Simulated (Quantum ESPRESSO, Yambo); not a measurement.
# Excitons of WO2 (2H monolayer) on ever denser meshes, part 2 of 2

Aim: follow the lowest exciton of WO2 (2H monolayer) as the mesh is refined.

Quantum ESPRESSO 7.5 and Yambo 5.3.0; PBE and many-body steps on it, plane waves. Known limits of the many-body steps: not at the basis limit; no spin-orbit coupling; bindings not settled in the k mesh.

So far. Step 15 (k mesh (12×12×1)): The lowest state lies at 2.451 eV, 0.910 eV under the direct gap. Step 16 (Empty states on the mesh, 15×15×1 mesh, 31 bands): On this mesh the gap is 1.366 eV.

## 18. k mesh (15×15×1)

This step: Bethe-Salpeter equation on PBE with a scissors shift, plane waves, norm-conserving pseudopotentials.

The input, bse11.in:

```
optics
bss
bse
em1s
dipoles
rim_cut
rim_w
RandQpts= 3000000
RandGvec= 100 RL
CUTGeo= "slab z"
RandGvecW= 9 RL
Chimod= "HARTREE"
BSKmod= "SEX"
BSEmod= "resonant"
BSSmod= "d"
BSENGexx= 30 Ry
BSENGBlk= 4 Ry
% BSEQptR
 1 | 1 |
%
% BSEBands
 12 | 18 |
%
% BEnRange
 0 | 6 | eV
%
% BDmRange
 0.1 | 0.1 | eV
%
BEnSteps= 121
% BLongDir
 1 | 0 | 0 |
%
% BndsRnXs
 1 | 31 |
%
NGsBlkXs= 4 Ry
% LongDrXs
 1 | 1 | 0 |
%
% KfnQP_E
 1.466 | 1.0 | 1.0 |
%
WRbsWF
```

Started as:

```bash
OMP_NUM_THREADS=1 mpirun -n 4 yambo -F bse11.in -J bse11 -C bse11 > bse11.log
```

This step gave:

```yaml
transitions_in_the_window: 2250
direct_gap_of_the_transition_levels: 3.362 eV
lowest_state: 2.493 eV
first_strong_exciton_over_a_fiftieth_of_the_strongest_listed: 2.493 eV
binding_of_the_lowest_state_below_the_direct_gap: 0.8685 eV
```

The lowest state lies at 2.493 eV, 0.868 eV under the direct gap.

Sheet polarisability (bohr); field along x; broadening 0.1 eV; transition window only. Limits: finite bands, cutoff and mesh; no spin-orbit coupling; exciton not shown settled in the k mesh. Table of Im polarisability of the sheet by photon energy; read off at these points:

```csv
photon energy (eV),BSE,no electron-hole interaction
0.00,0.0734,0.0411
0.15,0.0802,0.0438
0.30,0.0881,0.0467
0.50,0.101,0.0512
0.65,0.112,0.0550
0.80,0.127,0.0593
0.95,0.144,0.0642
1.15,0.175,0.0718
1.30,0.206,0.0785
1.45,0.249,0.0863
1.60,0.309,0.0955
1.80,0.445,0.111
1.95,0.637,0.125
2.10,1.04,0.143
2.25,2.17,0.165
2.45,11.1,0.207
2.50,13.2,0.221
2.60,7.01,0.254
2.75,4.94,0.323
2.90,3.34,0.438
3.10,5.24,0.793
3.25,4.34,1.71
3.40,4.47,3.90
3.55,8.66,7.68
3.65,15.5,5.49
3.75,12.3,3.83
3.90,9.53,5.44
4.00,12.7,5.82
4.05,11.5,6.55
4.20,6.60,4.17
4.40,13.0,6.29
4.45,14.4,7.54
4.55,11.6,6.89
4.70,12.9,7.40
4.85,12.3,12.4
5.05,9.48,5.61
5.20,8.65,9.39
5.35,5.64,7.18
5.50,5.86,10.7
5.70,4.58,10.9
5.85,2.63,9.69
6.00,3.23,13.4
```

## 19. Empty states on the mesh, 18×18×1 mesh, 31 bands

This step: Quantum ESPRESSO 7.5; DFT, PBE, plane waves, norm-conserving pseudopotentials.

The input, pw.in:

```
&control
  calculation = 'nscf'
  prefix = 'x'
  outdir = 'o'
  pseudo_dir = 'pseudo'
/
&system
  ibrav = 0
  nat = 3
  ntyp = 2
  ecutwfc = 72.0
  nbnd = 31
  force_symmorphic = .true.
/
&electrons
  conv_thr = 1e-9
  electron_maxstep = 80
  diago_full_acc = .true.
  diago_thr_init = 5e-6
/
ATOMIC_SPECIES
  W 183.84 W.upf
  O 15.999 O.upf
CELL_PARAMETERS angstrom
  2.8338683982 -0.0000000000 0.0000000000
  -1.4169341991 2.4542020238 0.0000000000
  0.0000000000 0.0000000000 15.0000000000
ATOMIC_POSITIONS crystal
  W 0.3333333333 0.6666666667 0.5000000000
  O 0.6666666667 0.3333333333 0.5822991470
  O 0.6666666667 0.3333333333 0.4177008530
K_POINTS automatic
  18 18 1 0 0 0
```

Started as:

```bash
OMP_NUM_THREADS=1 mpirun -n 4 pw.x -nk 4 -in pw.in > pw.out
```

Run time: 13 s. Hardware: 4 MPI ranks; peak memory 0.33 GiB; 51 s of CPU time.

This step gave:

```yaml
gap: 1.366 eV
k_of_the_valence_top: 0, 0, 0
k_of_the_conduction_bottom: 0.3333, 0.3333, 0
least_direct_gap: 1.896 eV
k_points_computed: 37
lowest_point_of_the_top_converged_band_above_the_valence_top: 16.80 eV
```

On this mesh the gap is 1.366 eV.

## 20. Conversion and set-up

This step: Yambo 5.3.0; conversion and set-up on PBE, plane waves, norm-conserving pseudopotentials.

Started as:

```bash
(cd o/x.save; p2y > p2y.log; mv SAVE ../..); yambo > setup.log
```

## 21. k mesh (18×18×1)

This step: Bethe-Salpeter equation on PBE with a scissors shift, plane waves, norm-conserving pseudopotentials.

bse12.in is the same as bse11.in of step 18.

Started as:

```bash
OMP_NUM_THREADS=1 mpirun -n 4 yambo -F bse12.in -J bse12 -C bse12 > bse12.log
```

Numbers from this step:

* transitions in the window: 3240
* direct gap of the transition levels: 3.362 eV
* lowest state: 2.512 eV
* first strong exciton (over a fiftieth of the strongest listed): 2.512 eV
* binding of the lowest state below the direct gap: 0.8496 eV

The lowest state lies at 2.512 eV, 0.850 eV under the direct gap.

The Im polarisability of the sheet has structure finer than the step of the table below, so its rows give means over 0.25 eV, whole bins alone (the curve runs from 0 to 6 eV). Peaks (eV: height): BSE 2.500: 13.3, 3.700: 15.8, 4.000: 11.8, 4.550: 13.1; no electron-hole interaction 3.500: 6.60, 4.700: 11.9, 5.300: 11.0, 5.850: 14.3.

Sheet polarisability (bohr); field along x; broadening 0.1 eV; transition window only. Limits: finite bands, cutoff and mesh; no spin-orbit coupling; exciton not shown settled in the k mesh. Im polarisability of the sheet against photon energy; means over each step:

```csv
photon energy (eV),BSE,no electron-hole interaction
0.25,0.0847,0.0457
0.50,0.100,0.0512
0.75,0.121,0.0579
1.00,0.150,0.0660
1.25,0.193,0.0763
1.50,0.264,0.0894
1.75,0.399,0.107
2.00,0.739,0.131
2.25,2.37,0.166
2.50,9.65,0.223
2.75,4.60,0.329
3.00,4.42,0.596
3.25,3.95,1.97
3.50,7.55,5.44
3.75,12.6,5.55
4.00,10.0,4.85
4.25,8.77,5.21
4.50,12.6,6.65
4.75,11.5,9.57
5.00,10.9,6.84
5.25,7.12,9.66
5.50,5.71,8.65
5.75,4.12,10.8
```

## 22. The runs together

```csv
run,mesh,transitions,broadening (eV),direct gap (eV),lowest state (eV),binding (eV),tallest peak (eV),height
excitons,9×9×1,810,0.1,3.362,2.358,1.003,4.20,24.0
levels from G0W0,9×9×1,810,0.1,3.362,2.357,1.005,4.25,23.5
triplet (no exchange term),9×9×1,810,0.1,3.362,2.318,1.044,-,-
beyond Tamm-Dancoff,9×9×1,810,0.1,3.362,2.356,1.006,4.20,22.2
finite momentum (q 2),9×9×1,810,0.1,-,2.421,-,5.15,0.342
finite momentum (q 3),9×9×1,810,0.1,-,2.677,-,3.05,0.201
RPA with local fields (no direct term),9×9×1,810,0.1,3.362,-,-,6.25,15.0
k mesh (12×12×1),12×12×1,1440,0.1,3.362,2.451,0.910,4.05,17.8
k mesh (15×15×1),15×15×1,2250,0.1,3.362,2.493,0.868,3.65,15.5
k mesh (18×18×1),18×18×1,3240,0.1,3.362,2.512,0.850,3.70,15.8
```

## 23. What came out

| Quantity | Value |
| --- | --- |
| excitons | lowest state 2.358 eV (not settled in the k mesh) |
| levels from G0W0 | lowest state 2.357 eV (not settled in the k mesh) |
| triplet (no exchange term) | lowest state 2.318 eV (not settled in the k mesh) |
| beyond Tamm-Dancoff | lowest state 2.356 eV (not settled in the k mesh) |
| finite momentum (q 2) | lowest state 2.421 eV (not settled in the k mesh) |
| finite momentum (q 3) | lowest state 2.677 eV (not settled in the k mesh) |
| RPA with local fields (no direct term) | tallest peak 6.2 eV |
| k mesh (12×12×1) | lowest state 2.451 eV (not settled in the k mesh) |
| k mesh (15×15×1) | lowest state 2.493 eV (not settled in the k mesh) |
| k mesh (18×18×1) | lowest state 2.512 eV (not settled in the k mesh) |

What this shows: On the 9×9×1 mesh the lowest exciton lies at 2.358 eV, 1.003 eV below the direct gap. The binding falls with the mesh: 1.00 eV on 9×9×1, 0.91 eV on 12×12×1, 0.87 eV on 15×15×1 and 0.85 eV on 18×18×1. A line in one over the number of k points through the two densest ends at 0.81 eV, a rough limit. Levels from G0W0, against «excitons (9×9×1)»: the lowest state stays within 0.01 eV (keys changed: KfnQP_E, BEnRange and BEnSteps). Triplet (no exchange term), against «excitons (9×9×1)»: the lowest state moves by −0.040 eV (keys changed: BSENGexx, BEnRange and BEnSteps). Triplets are dark. Beyond Tamm-Dancoff, against «excitons (9×9×1)»: the lowest state stays within 0.01 eV (keys changed: BSEmod, BEnRange and BEnSteps). Finite momentum (q 2), against «excitons (9×9×1)»: the lowest state moves by +0.062 eV (keys changed: BSEQptR, BEnRange and BEnSteps). Finite momentum (q 3), against «excitons (9×9×1)»: the lowest state moves by +0.319 eV (keys changed: BSEQptR, BEnRange and BEnSteps). RPA with local fields (no direct term), against «excitons (9×9×1)»: the tallest peak goes from 4.20 eV to 6.25 eV (keys changed: BSKmod, BSSmod and BSHayTrs). k mesh (12×12×1), against «excitons (9×9×1)»: the lowest state moves by +0.093 eV (keys changed: BndsRnXs, NGsBlkXs, BSENGBlk, BEnRange, BEnSteps and the mesh). k mesh (15×15×1), against «k mesh (12×12×1)»: the lowest state moves by +0.042 eV (keys changed: BEnRange, BEnSteps and the mesh). k mesh (18×18×1), against «k mesh (15×15×1)»: the lowest state moves by +0.019 eV. A rigid shift treats all transitions alike. In the G0W0 table the openings from the upper filled bands to the empty bands at the same k run from +0.89 to +2.18 eV (median +1.80), where the shift is +1.47 eV, so peaks stand off by such differences. Lines within a few meV of each other can be one level split by numerical noise, or distinct levels. Screening is static and electronic alone, and only transitions inside the band window count. The many-body steps are scalar-relativistic: spin-orbit coupling is not in them.

[Paths, hosts, dates, memory and timing lines, banners, echoed tables and standing remarks are left out of the program output.]

[Logs are printed without paths, hosts, clocks, repeated set-up lines and the standing remarks that a program may print on its own settings, such as how far it seeks lower states.]

[Runs of the session that timed out or met a known fault of the program may be left out.]

[Hosts, paths, dates, database ids (printed as entryN), source tags and the programs' standing remarks are cut or masked in the printed files.]
